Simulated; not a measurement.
# Dielectric response of CaF2 (111) films, part 5 of 6

Aim: the electronic and static ε of fluorite CaF2 (111) from films of several thicknesses in a field.

Plane-wave DFT, PBEsol, built-in PAW.

So far. Step 29 (Field on, atoms free, 15 atoms, units 5, field -0.05 …): The dipole is -0.0507 e·Å, and the gap on the mesh 6.723 eV. Step 30 (Response with the atoms relaxed, 15 atoms, units 5): The induced dipole is that of a conductor 14.22 Å thick.

## 31. Relaxing the film, 18 atoms, units 6

This step: plane-wave DFT, PBEsol, built-in PAW.

System of this step: CaF2 (111), 6 units. The cell holds 18 atoms: 12 F and 6 Ca. Cell: a = 3.861 Å, b = 3.861 Å, c = 35.338 Å, α = 90.0°, β = 90.0°, γ = 120.0°. It derives from CaF2 (fluorite CaF2). Vacuum lies along c.

The next thickness, treated alike, so that differences show the interior and the faces cancel.

input.yaml reads:

```yaml
crystal:
  lattice:
    - [3.86080303, 0.0, 0.0]
    - [-1.93040151, 3.3435535, 0.0]
    - [0.0, 0.0, 35.3378285838]
  atoms:
    - { symbol: F, position: [0.66666667, 0.33333333, 0.2546845791] }
    - { symbol: Ca, position: [0.33333333, 0.66666667, 0.276985981] }
    - { symbol: F, position: [0.0, 0.0, 0.2992873829] }
    - { symbol: F, position: [0.33333333, 0.66666667, 0.3438901867] }
    - { symbol: Ca, position: [0.0, 0.0, 0.3661915886] }
    - { symbol: F, position: [0.66666667, 0.33333333, 0.3884929905] }
    - { symbol: F, position: [0.0, 0.0, 0.4330957943] }
    - { symbol: Ca, position: [0.66666667, 0.33333333, 0.4553971962] }
    - { symbol: F, position: [0.33333333, 0.66666667, 0.4776985981] }
    - { symbol: F, position: [0.66666667, 0.33333333, 0.5223014019] }
    - { symbol: Ca, position: [0.33333333, 0.66666667, 0.5446028038] }
    - { symbol: F, position: [0.0, 0.0, 0.5669042057] }
    - { symbol: F, position: [0.33333333, 0.66666667, 0.6115070095] }
    - { symbol: Ca, position: [0.0, 0.0, 0.6338084114] }
    - { symbol: F, position: [0.66666667, 0.33333333, 0.6561098133] }
    - { symbol: F, position: [0.0, 0.0, 0.7007126171] }
    - { symbol: Ca, position: [0.66666667, 0.33333333, 0.723014019] }
    - { symbol: F, position: [0.33333333, 0.66666667, 0.7453154209] }
kpoints:
  mp_grid: { grid: [12, 12, 1] }
hamiltonian:
  xc: pbesol
scf:
  occupations: { method: fixed }
  convergence: { dr2_threshold: 1.0e-09 }
efield:
  axis: 3
  dipole_correction: true
  ramp_position: 0.97
  ramp_width: 0.06
relax:
  f_tol: 0.003
  max_steps: 100
output:
  write_potential: true
  write_density: true
  volumetric_format: npy
```

Run with:

```console
> dft run input.yaml --threads 4 --pin off --max-ram 16384MiB --backend cpu --events-out ev --progress --plain --runs-dir out
```

Numbers of over 12 decimals in the logs are rounded to 6 here.

The program printed:

```text
[...]
Crystal: 18 atoms, lattice volume = 456.169 Å³
Basis set: ecut = 420 eV, 8975 PW (Γ), exchange–correlation on 54×54×480 points (8 copies of the dense FFT grid, shifted against one another)
Bands: 90, of which v1, the nominal top of the filled ones, is band 72 counted from 1 (71 counted from 0)
Symmetry: 6 space group operations
[...]
- { symbol: Ca, position: [0.333333, 0.666667, 0.543966] }
    - { symbol: F, position: [0, 0, 0.565770] }
    - { symbol: F, position: [0.333333, 0.666667, 0.610120] }
    - { symbol: Ca, position: [0, 0, 0.631936] }
    - { symbol: F, position: [0.666667, 0.333333, 0.653936] }
    - { symbol: F, position: [0, 0, 0.697538] }
    - { symbol: Ca, position: [0.666667, 0.333333, 0.719452] }
    - { symbol: F, position: [0.333333, 0.666667, 0.741571] }
[key lines of the parts left out:]
SCF converged after 6 iterations
Free energy (F): -20404.607064 eV
Fermi energy:    -1.973769 eV
Dipole field:    D = 0.000000 V/Å  (p = 0.000000 e·Å, saw-weighted, corrected)
Work function:   Φ+ = 8.0361 eV   Φ− = 8.0360 eV
```

Wall time 1.7 min (4 threads of Arm Neoverse V1, shared host); peak memory 1.3 GiB.

Running mean over 3.152 Å of the planar mean; the ramp of the sawtooth is left out. The electron's electrostatic potential energy less the highest filled level by z:

z (Å), electron's electrostatic potential energy less the highest filled level (eV) and a bar from the least value:
```
        4       8.04 ##############################
        5       8.04 ##############################
        6       8.03 ##############################
        7       7.83 #############################
        8       5.25 ####################
        9       1.47 ######
       10      -0.05 #
       11      -0.28 
       12      -0.32 
       13      -0.16 #
       14      -0.29 
       15      -0.31 
       16      -0.17 #
       17      -0.28 
       18      -0.31 
       19      -0.18 #
       20      -0.27 
       21      -0.31 
       22      -0.19 
       23      -0.27 
       24      -0.31 
       25      -0.14 #
       26       0.56 ###
       27       3.95 ###############
       28       7.33 ###########################
       29       8.02 ##############################
       30       8.04 ##############################
       31       8.04 ##############################
```

The relaxation took 5 steps and lowered the energy by 0.023 eV; the largest force on the free atoms ends at 5.3e-5 eV/Å.

The gap is 6.82 eV, with the valence edge 8.04 eV and the conduction edge 1.22 eV under the upper vacuum level.

## 32. The series together

Times are for 4 threads of Arm Neoverse V1, shared host. The runs compared:

| no. | units | gap by band count (eV) | ionisation energy, upper face (eV) | electron affinity, upper face (eV) | time | memory (GiB) |
| --- | --- | --- | --- | --- | --- | --- |
| 1 | 2 | 6.663 | 7.990 | 1.327 | 15 s | 0.58 |
| 2 | 3 | 6.736 | 8.015 | 1.280 | 27 s | 0.74 |
| 3 | 4 | 6.780 | 8.027 | 1.247 | 50 s | 0.92 |
| 4 | 5 | 6.804 | 8.033 | 1.230 | 71 s | 1.1 |
| 5 | 6 | 6.817 | 8.036 | 1.219 | 1.7 min | 1.3 |

The valence density, planar mean (2) oscillates, so the rows of the table below give means over windows of 1.42 Å about each position, cut where the curve ends. Its maxima inside the range that stand out by 2 % of the span (Å: e/Å³): 9.1: 0.813, 9.8: 0.769, 10.5: 0.819, 12.2: 0.819, 12.9: 0.769, 13.6: 0.813. Its minima: 9.5: 0.747, 10.1: 0.747, 11.4: 0.169, 12.6: 0.747, 13.2: 0.747.

The runs together. The valence density, planar mean by z; means over each step:

| z (Å) | 2 (e/Å³) | 3 (e/Å³) | 4 (e/Å³) | 5 (e/Å³) | 6 (e/Å³) |
| --- | --- | --- | --- | --- | --- |
| 4.97 | 2.4e-6 | 2.3e-6 | 2.1e-6 | 2.0e-6 | 1.9e-6 |
| 6.39 | 2.3e-4 | 2.2e-4 | 2.0e-4 | 1.9e-4 | 1.8e-4 |
| 7.81 | 0.0374 | 0.0357 | 0.0324 | 0.0299 | 0.0267 |
| 9.23 | 0.679 | 0.670 | 0.661 | 0.653 | 0.642 |
| 10.65 | 0.592 | 0.600 | 0.609 | 0.618 | 0.628 |
| 12.07 | 0.589 | 0.572 | 0.564 | 0.555 | 0.546 |
| 13.49 | 0.682 | 0.699 | 0.707 | 0.713 | 0.719 |
| 14.91 | 0.0389 | 0.474 | 0.456 | 0.451 | 0.444 |
| 16.33 | 2.4e-4 | 0.757 | 0.764 | 0.769 | 0.772 |
| 17.75 | 2.5e-6 | 0.120 | 0.404 | 0.388 | 0.386 |
| 19.17 | 0 | 6.6e-4 | 0.775 | 0.778 | 0.780 |
| 20.59 | 0 | 6.3e-6 | 0.264 | 0.406 | 0.401 |
| 22.01 | 0 | 0 | 0.00194 | 0.761 | 0.756 |

## 33. Single point on the relaxed film, 18 atoms, units 6

The next thickness, treated alike, so that differences show the interior and the faces cancel.

input.yaml reads:

```yaml
crystal:
  lattice:
    - [3.8608030283, -2.9e-09, 0.0]
    - [-1.9304015116, 3.3435535029, 0.0]
    - [0.0, 0.0, 35.3378285838]
  atoms:
    - { symbol: F, position: [0.6666666667, 0.3333333333, 0.2584287549] }
    - { symbol: Ca, position: [0.3333333333, 0.6666666667, 0.2805476583] }
    - { symbol: F, position: [0.0, 0.0, 0.3024623454] }
    - { symbol: F, position: [0.3333333333, 0.6666666667, 0.3460637206] }
    - { symbol: Ca, position: [0.0, 0.0, 0.3680636317] }
    - { symbol: F, position: [0.6666666667, 0.3333333333, 0.3898797688] }
    - { symbol: F, position: [0.0, 0.0, 0.4342301992] }
    - { symbol: Ca, position: [0.6666666667, 0.3333333333, 0.4560342656] }
    - { symbol: F, position: [0.3333333333, 0.6666666667, 0.4778491285] }
    - { symbol: F, position: [0.6666666667, 0.3333333333, 0.5221508716] }
    - { symbol: Ca, position: [0.3333333333, 0.6666666667, 0.5439657342] }
    - { symbol: F, position: [0.0, 0.0, 0.5657698008] }
    - { symbol: F, position: [0.3333333333, 0.6666666667, 0.6101202309] }
    - { symbol: Ca, position: [0.0, 0.0, 0.6319363682] }
    - { symbol: F, position: [0.6666666667, 0.3333333333, 0.6539362794] }
    - { symbol: F, position: [0.0, 0.0, 0.6975376547] }
    - { symbol: Ca, position: [0.6666666667, 0.3333333333, 0.7194523419] }
    - { symbol: F, position: [0.3333333333, 0.6666666667, 0.7415712452] }
kpoints:
  mp_grid: { grid: [12, 12, 1] }
hamiltonian:
  xc: pbesol
scf:
  occupations: { method: fixed }
  convergence: { dr2_threshold: 1.0e-09 }
efield:
  axis: 3
  dipole_correction: true
  ramp_position: 0.97
  ramp_width: 0.06
output:
  eigenvalues: true
  dos: { projected: true, e_range: [-7, 7] }
  write_potential: true
  write_density: true
  volumetric_format: npy
checkpoint:
  write: end6.run
  compress: false
  write_wavefunctions: false
```

The program printed:

```text
[...]
Crystal: 18 atoms, lattice volume = 456.169 Å³
Basis set: ecut = 420 eV, 8975 PW (Γ)
Bands: 90, of which v1, the nominal top of the filled ones, is band 72 counted from 1 (71 counted from 0)
Symmetry: 6 space group operations
k-points: 19 of 144 (time reversal used)
[...]
k-point 1: bands = [... 68 lower, -2.1927, -2.1924, -2.1897, -2.1865, 4.9656, 4.9898, 5.5554, 6.0399, ... 14 higher]
  k-point 2: bands = [... 68 lower, -2.2174, -2.2131, -2.1701, -2.1689, 5.2899, 5.3022, 5.9452, 6.3363, ... 14 higher]
  k-point 18: bands = [... 68 lower, -2.1993, -2.1993, -2.0227, -2.0227, 6.3843, 6.3843, 6.4034, 6.4392, ... 14 higher]
[key lines of the parts left out:]
SCF converged after 9 iterations
Free energy (F): -20404.607234 eV
Fermi energy:    -1.973665 eV
Dipole field:    D = 0.000000 V/Å  (p = 0.000000 e·Å, saw-weighted, corrected)
Work function:   Φ+ = 8.0361 eV   Φ− = 8.0361 eV
```

Run time: 37 s. Hardware: 4 threads; peak memory 1.5 GiB; 2.5 min of CPU time.

Running mean over 3.152 Å of the planar mean; the ramp of the sawtooth is left out. Electron's electrostatic potential energy less the highest filled level against z:

| z (Å) | electron's electrostatic potential energy less the highest filled level (eV) |
| --- | --- |
| 4 | 8.04 |
| 5 | 8.04 |
| 6 | 8.03 |
| 7 | 7.83 |
| 8 | 5.25 |
| 9 | 1.47 |
| 10 | -0.0513 |
| 11 | -0.281 |
| 12 | -0.324 |
| 13 | -0.158 |
| 14 | -0.288 |
| 15 | -0.306 |
| 16 | -0.167 |
| 17 | -0.284 |
| 18 | -0.314 |
| 19 | -0.179 |
| 20 | -0.267 |
| 21 | -0.311 |
| 22 | -0.189 |
| 23 | -0.274 |
| 24 | -0.311 |
| 25 | -0.140 |
| 26 | 0.564 |
| 27 | 3.95 |
| 28 | 7.33 |
| 29 | 8.02 |
| 30 | 8.04 |
| 31 | 8.04 |

The gap is 6.82 eV, with the valence edge 8.04 eV and the conduction edge 1.22 eV under the upper vacuum level.

## 34. Atoms held, 18 atoms, units 6, field 0.05 V/Å

input.yaml: that of step 33 with these lines changed.

```diff
@@ -30,3 +30,3 @@
   occupations: { method: fixed }
-  convergence: { dr2_threshold: 1.0e-09 }
+  convergence: { dr2_threshold: 1.0e-10 }
 efield:
@@ -36,5 +36,4 @@
   ramp_width: 0.06
+  amplitude: 0.05
 output:
-  eigenvalues: true
-  dos: { projected: true, e_range: [-7, 7] }
   write_potential: true
@@ -42,5 +41 @@
   volumetric_format: npy
-checkpoint:
-  write: end6.run
-  compress: false
-  write_wavefunctions: false
```

The program printed:

```text
[...]
Crystal: 18 atoms, lattice volume = 456.169 Å³
Basis set: ecut = 420 eV, 8975 PW (Γ)
Bands: 90, of which v1, the nominal top of the filled ones, is band 72 counted from 1 (71 counted from 0)
Symmetry: 6 space group operations
k-points: 19 of 144 (time reversal used)
[...]
k-point 0: bands = [... 68 lower, -2.3406, -2.1210, -2.0169, -2.0169, 4.6428, 5.0597, 5.4035, 5.8366, ... 14 higher]
  k-point 1: bands = [... 68 lower, -2.3431, -2.1011, -2.0259, -2.0231, 4.7563, 5.1845, 5.5409, 5.9444, ... 14 higher]
  k-point 2: bands = [... 68 lower, -2.3313, -2.0820, -2.0530, -1.9976, 5.0661, 5.5162, 5.9245, 6.2466, ... 14 higher]
  k-point 18: bands = [... 68 lower, -2.1901, -2.1017, -2.0351, -1.8512, 6.3015, 6.3158, 6.4025, 6.4562, ... 14 higher]
[key lines of the parts left out:]
SCF converged after 13 iterations
Free energy (F): -20404.608196 eV
Fermi energy:    -1.809432 eV
Dipole field:    D = 0.015266 V/Å  (p = 0.038485 e·Å, saw-weighted, corrected)
```

The job ended after 40 s (4 threads; peak memory 1.5 GiB).

The dipole is 0.0385 e·Å, and the gap on the mesh 6.452 eV.

## 35. Atoms held, 18 atoms, units 6, field -0.05 V/Å

input.yaml: that of step 34 with these lines changed.

```diff
@@ -36,3 +36,3 @@
   ramp_width: 0.06
-  amplitude: 0.05
+  amplitude: -0.05
 output:
```

The program printed:

```text
[...]
Crystal: 18 atoms, lattice volume = 456.169 Å³
Basis set: ecut = 420 eV, 8975 PW (Γ)
Bands: 90, of which v1, the nominal top of the filled ones, is band 72 counted from 1 (71 counted from 0)
Symmetry: 6 space group operations
k-points: 19 of 144 (time reversal used)
[...]
k-point 0: bands = [... 68 lower, -2.3406, -2.1210, -2.0169, -2.0169, 4.6428, 5.0597, 5.4035, 5.8366, ... 14 higher]
  k-point 1: bands = [... 68 lower, -2.3431, -2.1011, -2.0259, -2.0231, 4.7563, 5.1845, 5.5409, 5.9444, ... 14 higher]
  k-point 2: bands = [... 68 lower, -2.3313, -2.0820, -2.0530, -1.9976, 5.0661, 5.5162, 5.9245, 6.2466, ... 14 higher]
  k-point 18: bands = [... 68 lower, -2.1901, -2.1017, -2.0351, -1.8512, 6.3015, 6.3158, 6.4025, 6.4562, ... 14 higher]
[key lines of the parts left out:]
SCF converged after 13 iterations
Free energy (F): -20404.608196 eV
Fermi energy:    -1.809432 eV
Dipole field:    D = -0.015266 V/Å  (p = -0.038485 e·Å, saw-weighted, corrected)
```

Wall time 40 s (4 threads); peak memory 1.5 GiB; 2.6 min of CPU time.

The dipole is -0.0385 e·Å, and the gap on the mesh 6.452 eV.

## 36. Response with the atoms held, 18 atoms, units 6

This step: plane-wave DFT, PBEsol, built-in PAW; response to a field along the normal, atoms held.

Local field over the applied field, running mean. From the potentials at -0.05 and 0.05 V/Å; running mean over 3.152 Å, taken twice. Table of local field over applied field by z:

z (Å), local field over applied field and a bar from the least value:
```
        5      0.996 ##############################
        6      0.970 #############################
        7      0.891 ########################
        8      0.753 #################
        9      0.597 #########
       10      0.484 ###
       11      0.434 
       12      0.426 
       13      0.428 
       14      0.430 
       15      0.431 
       16      0.431 
       17      0.430 
       18      0.430 
       19      0.431 
       20      0.431 
       21      0.431 
       22      0.429 
       23      0.427 
       24      0.428 
       25      0.460 ##
       26      0.552 #######
       27      0.699 ##############
       28      0.850 ######################
       29      0.951 ###########################
       30      0.991 ##############################
       31      0.999 ##############################
```

The induced dipole is that of a conductor 10.79 Å thick.

## 37. Electronic ε from the series

This step: plane-wave DFT, PBEsol, built-in PAW; permittivity from the thickness series, atoms held.

Each added layer adds t(1 − 1/ε) to the dipole term, so the slope against thickness gives ε without a choice of where the film ends.

This step gave:

- slope: 0.5693
- intercept of the fit: 1.069 Å
- ε of the interior: 2.322

Equivalent conductor thickness against distance between the outer atoms:

| distance between the outer atoms (Å) | equivalent conductor thickness (Å) |
| --- | --- |
| 4.64 | 3.71 |
| 7.75 | 5.48 |
| 10.86 | 7.25 |
| 13.97 | 9.02 |
| 17.07 | 10.8 |

By hand, from the thinnest and the thickest film: slope = (10.789 − 3.712) / (17.073 − 4.640) = 0.569, so ε = 1/(1 − 0.569) = 2.32.

## 38. Static ε from the series

This step: plane-wave DFT, PBEsol, built-in PAW; permittivity from the thickness series, atoms relaxed.

The same fit for the relaxed films. The nearer its slope lies to 1, the more ε hangs on small errors.

This step gave:

```yaml
slope: 0.8742
intercept_of_the_fit: 2.008 Å
eps_of_the_interior: 7.950
```

Equivalent conductor thickness against distance between the outer atoms:

| distance between the outer atoms (Å) | equivalent conductor thickness (Å) |
| --- | --- |
| 4.64 | 6.06 |
| 10.86 | 11.5 |
| 13.97 | 14.2 |

By hand, from the thinnest and the thickest film: slope = (14.216 − 6.064) / (13.966 − 4.640) = 0.874, so ε = 1/(1 − 0.874) = 7.94. One nm of such a film has the capacitance of 3.9/7.94 = 0.49 nm of SiO₂ (its equivalent oxide thickness).

(Continued in part 6 of 6.)

[Logs are printed without paths, hosts, clocks, repeated set-up lines and the standing remarks that a program may print on its own settings, such as how far it seeks lower states.]

[Hosts, paths, dates, database ids (printed as entryN), source tags and the programs' standing remarks are cut or masked in the printed files.]

[Maps of the electrostatic potential energy from the program leave out the sawtooth potential of an applied field or a dipole correction, so their vacuum need not be flat; planar profiles and work functions include it.]
